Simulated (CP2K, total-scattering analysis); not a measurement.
**A molecular-dynamics model of CaF2 and its diffraction**

Aim: the structure of CaF2 at 300 K, and the X-ray and neutron patterns it would give.

Method: ab initio molecular dynamics with CP2K (PBE-D3(BJ), Gaussian and plane waves, DZVP-MOLOPT-SR basis, GTH potentials, 400 Ry, CSVR thermostat, no spin, fixed volume). Composition: Ca 33.3, F 66.7 atom %; 72 atoms. The average runs over 1.17 ps of 72 atoms, so shells between rare elements are rough. Mean temperature 298 K, largest m.s.d. 0.29 Å², energy drift -2 meV an atom (last third less first, no steady trend); the first quarter of the run is discarded. Preparation: a classical melt of ZrO2 with the elements renamed and the cell rescaled, then 0.2 ps at 2010 K with a cheaper basis (mean temperature of the first stage 2069 K), too short to forget the start in full. So short a stretch relaxes bonds and nearest shells but still remembers its start.

## The run

The step of 2 fs has to resolve the fastest vibration, that of the lightest atoms and stiffest bonds. The volume is fixed, since the run is too short for a cell to find its own. One k-point, Γ, is the usual economy for a cell of this size. Orbital transformation skips diagonalisation and needs a gap, which this system has. A dispersion term is added because semilocal functionals bind large anions and molecules too weakly, which shows as excess pressure at a given density.

Contents of md.inp:

```
&GLOBAL
  PROJECT md
  RUN_TYPE MD
  PRINT_LEVEL LOW
  WALLTIME 7551
&END GLOBAL
&FORCE_EVAL
  METHOD QUICKSTEP
  &DFT
    BASIS_SET_FILE_NAME BASIS_MOLOPT
    POTENTIAL_FILE_NAME GTH_POTENTIALS
    &MGRID
      CUTOFF 400
      REL_CUTOFF 40
    &END MGRID
    &QS
      EPS_DEFAULT 1.0E-10
      EXTRAPOLATION ASPC
      EXTRAPOLATION_ORDER 3
    &END QS
    &SCF
      SCF_GUESS ATOMIC
      EPS_SCF 5.0E-6
      IGNORE_CONVERGENCE_FAILURE
      MAX_SCF 30
      &OT
        MINIMIZER DIIS
        PRECONDITIONER FULL_SINGLE_INVERSE
      &END OT
      &OUTER_SCF
        MAX_SCF 6
        EPS_SCF 5.0E-6
      &END OUTER_SCF
      &PRINT
        &RESTART OFF
        &END RESTART
      &END PRINT
    &END SCF
    &XC
      &XC_FUNCTIONAL PBE
      &END XC_FUNCTIONAL
      &VDW_POTENTIAL
        POTENTIAL_TYPE PAIR_POTENTIAL
        &PAIR_POTENTIAL
          TYPE DFTD3(BJ)
          PARAMETER_FILE_NAME dftd3.dat
          REFERENCE_FUNCTIONAL PBE
        &END PAIR_POTENTIAL
      &END VDW_POTENTIAL
    &END XC
  &END DFT
  &SUBSYS
    &CELL
      ABC 10.7281 10.7281 10.7281
    &END CELL
    &COORD
      Ca 7.7698 7.0475 0.1902
      Ca 2.1495 0.9475 3.9089
      Ca 10.1005 6.6678 3.3325
      Ca 1.4676 10.2657 7.6485
[... 66 atom lines left out ...]
      F 5.4923 6.5255 0.9083
      F 3.4479 5.0358 1.7623
    &END COORD
    &KIND Ca
      BASIS_SET DZVP-MOLOPT-SR-GTH
      POTENTIAL GTH-PBE-q10
    &END KIND
    &KIND F
      BASIS_SET DZVP-MOLOPT-SR-GTH
      POTENTIAL GTH-PBE-q7
    &END KIND
  &END SUBSYS
  STRESS_TENSOR NONE
&END FORCE_EVAL
&MOTION
  &MD
    ENSEMBLE NVT
    STEPS 6000
    TIMESTEP 2
    TEMPERATURE 300
    &THERMOSTAT
      TYPE CSVR
      &CSVR
        TIMECON 30
      &END CSVR
    &END THERMOSTAT
  &END MD
  &PRINT
    &RESTART OFF
    &END RESTART
    &RESTART_HISTORY OFF
    &END RESTART_HISTORY
  &END PRINT
&END MOTION
```

```console
$ OMP_NUM_THREADS=1 mpirun -n 4 cp2k.psmp -i md.inp
```

```text
[a thinned log: between the lines shown up to 5 are left out unmarked, longer gaps are marked]
DBCSR| CPU Multiplication driver                                           BLAS (U)
 DBCSR| Multrec recursion limit                                              512 (U)
 DBCSR| Multiplication stack size                                           1000 (D)
 DBCSR| Maximum elements for images                                    UNLIMITED (U)
 DBCSR| Multiplicative factor virtual images                                   1 (U)
 DBCSR| Use multiplication densification                                       T (D)
 DBCSR| Multiplication size stacks                                             3 (U)
 DBCSR| Use memory pool for CPU allocation                                     F (U)
 DBCSR| Number of 3D layers                                               SINGLE (U)
 DBCSR| Use MPI memory allocation                                              F (U)
 DBCSR| Use RMA algorithm                                                      F (U)
 DBCSR| Use Communication thread                                               T (U)
 DBCSR| Communication thread load                                             87 (D)
 DBCSR| MPI: My process id                                                     0
[... 16 lines left out ...]
 GLOBAL| Cholesky decomposition library                                ScaLAPACK
[... 29 lines left out ...]
 **     #######   #####   ##   #####  ##  ##  ####    ##    #####   ##        **
[... 29 lines left out ...]
                        eps_scf:                                        5.00E-06
[... 29 lines left out ...]
 ROT| Eigenvalues      2.22339635174E+08   2.32778419967E+08   2.42449032632E+08
[... 29 lines left out ...]
 Number of occupied orbitals:                                                288
[... 29 lines left out ...]
     9 OT DIIS     0.80E-01    1.6     0.00307286     -2049.4170551050 -1.03E+00
[... 29 lines left out ...]
  Overlap energy of the core charge distribution:               0.00000000000000
[... 29 lines left out ...]
     6 OT DIIS     0.80E-01    1.6     0.00022069     -2050.8496095485 -7.04E-04
[... 29 lines left out ...]

[... 29 lines left out ...]
                                         safer DIIS on
[... 29 lines left out ...]
  Dispersion energy:                                           -0.32850270421607
[... 29 lines left out ...]
 Number of occupied orbitals:                                                288
[... 29 lines left out ...]
  Electronic density on regular grids:       -576.0000003401       -0.0000003401
[... 29 lines left out ...]
 MD| ***************************************************************************
[... 9 lines left out ...]
 MD| ---------------------------------------------------------------------------
 MD|                                          Instantaneous             Averages
 MD| CPU time per MD step [s]                      9.754550             9.751870
 MD| Energy drift per atom [K]          -0.130492552575E+02  -0.104113359084E+02
 MD| Potential energy [hartree]         -0.205141492721E+04  -0.205139595852E+04
 MD| Kinetic energy [hartree]            0.100735661599E+00   0.110706270864E+00
 MD| Temperature [K]                             298.683268           328.246326
 MD| ***************************************************************************
 MD| Estimated peak process memory after this step [MiB]                     602

 ----------------------------
```

Time and hardware: 2.1 h on 4 threads of Arm Neoverse V1, on a shared host, peak memory 2.2 GiB.

## Analysis

S(Q) is the Faber–Ziman total, Σ ci cj fi fj (Sij − 1)/⟨f⟩² + 1. Below 4 Å⁻¹ the partials are summed on the cell's own reciprocal vectors (from 0.59 Å⁻¹) and folded with a Gaussian of σ = 0.13 Å⁻¹; above it they are transforms of g(r) out to 7.3 Å, tapered over the last 40 %. The fold lowers sharp peaks, and with so few vectors their positions are good to about 0.1 Å⁻¹. X-rays take neutral-atom form factors, neutrons coherent lengths (Ca 4.7, F 5.654 fm). G(r) = 4πrρ₀[g(r) − 1] carries the resolution of a Lorch-windowed transform up to 20 Å⁻¹. The patterns are simulated, not measured. The cell is small: beyond half the box only the part of each shell inside it is counted, and low-Q values rest on few vectors. It is averaged over 146 frames.

| T (K) | state | density (g/cm³) | first clear X-ray maximum (Å⁻¹) | its height (X-ray) | first clear neutron maximum (Å⁻¹) | its height (neutron) | Ca–F (Å) | F around Ca | F–F (Å) | held | D over the elements, rough (10⁻⁹ m²/s) |
| --- | --- | --- | --- | --- | --- | --- | --- | --- | --- | --- | --- |
| 300 | rigid | 2.520 | 1.78 | 0.93 | 3.07 | 1.38 | 2.29 | 6.43 | 3.01 | volume | - |

X-ray S(Q):

```tsv
Q (Å⁻¹)	300 K
0.8	-0.03
1.1	0.08
1.4	0.23
1.7	0.89
2.0	0.61
2.3	0.45
2.6	0.77
2.9	1.22
3.2	1.49
3.5	1.54
3.8	1.18
4.1	0.84
4.4	0.66
4.7	0.67
5.0	0.84
5.3	1.05
5.6	1.14
5.9	1.14
6.2	1.13
6.5	1.10
6.8	1.01
7.1	0.90
7.4	0.86
7.7	0.89
8.0	0.95
8.3	1.03
8.6	1.11
8.9	1.12
```

At 300 K the maxima of S(Q), Q in Å⁻¹ (height), are X-ray: 1.78 (0.93), 3.42 (1.58), 5.72 (1.14), 8.81 (1.13); neutron: 3.07 (1.38), 6.19 (1.13), 8.78 (1.11), 11.59 (1.05). Weak or low-Q maxima rest on few vectors and may or may not be a real pre-peak: neutron 1.69 (0.40). Its shells:

| pair | first peak (Å) | g there | first minimum (Å) | g there | neighbours | X-ray weight (f = Z) | neutron weight |
| --- | --- | --- | --- | --- | --- | --- | --- |
| Ca–F | 2.29 | 7.6 | 3.08 | 0.22 | 6.4 F per Ca, 3.2 Ca per F | 0.50 | 0.41 |
| F–F | 3.01 | 2.3 | 4.04 | 0.81 | 10.8 | 0.22 | 0.50 |
| Ca–Ca | 3.74 | 3.0 | 5.16 | 0.46 | 11.2 | 0.28 | 0.09 |

Bonded neighbours (only these pairs count: cutoffs Ca–F 3.08 Å): Ca: 5 3.1 %, 6 52 %, 7 42 %, 8 2.2 %; F: 2 5.6 %, 3 67 %, 4 27 %. F–Ca–F peak at 76° and Ca–F–Ca peak at 104°. These counts come from 15 frames.

The tapered transform alone would put 1.58 at the X-ray maximum of 3.42 Å⁻¹, where the reciprocal vectors give 1.58; the two routes agree.

**Reading.** The first Ca–F shell holds 6.4 F at 2.29 Å. The first F–F shell holds 10.8 F at 3.01 Å, with no empty gap behind it. In Bhatia–Thornton form S_CC/(c₁c₂) peaks at 2.10 Å⁻¹ with 2.93, the mark of chemical order: unlike neighbours are preferred. Unlike atoms are nearest: the pair functions peak at 2.29 Å (Ca–F) and 3.01 Å (F–F). The ratio of these peaks, 1.31 (±0.04), compares with 1.73 for a triangle, 1.63 for a tetrahedron and 1.41 for an octahedron, and Ca has 6.4 anions. The weights that differ most between the probes (X-ray, neutron): F–F 0.22 and 0.50, Ca–Ca 0.28 and 0.09 and Ca–F 0.50 and 0.41. It is one small sample quenched within picoseconds, so it is less relaxed than a real glass or film.

[Logs are printed without paths, hosts, clocks, repeated set-up lines and the standing remarks that a program may print on its own settings, such as how far it seeks lower states.]
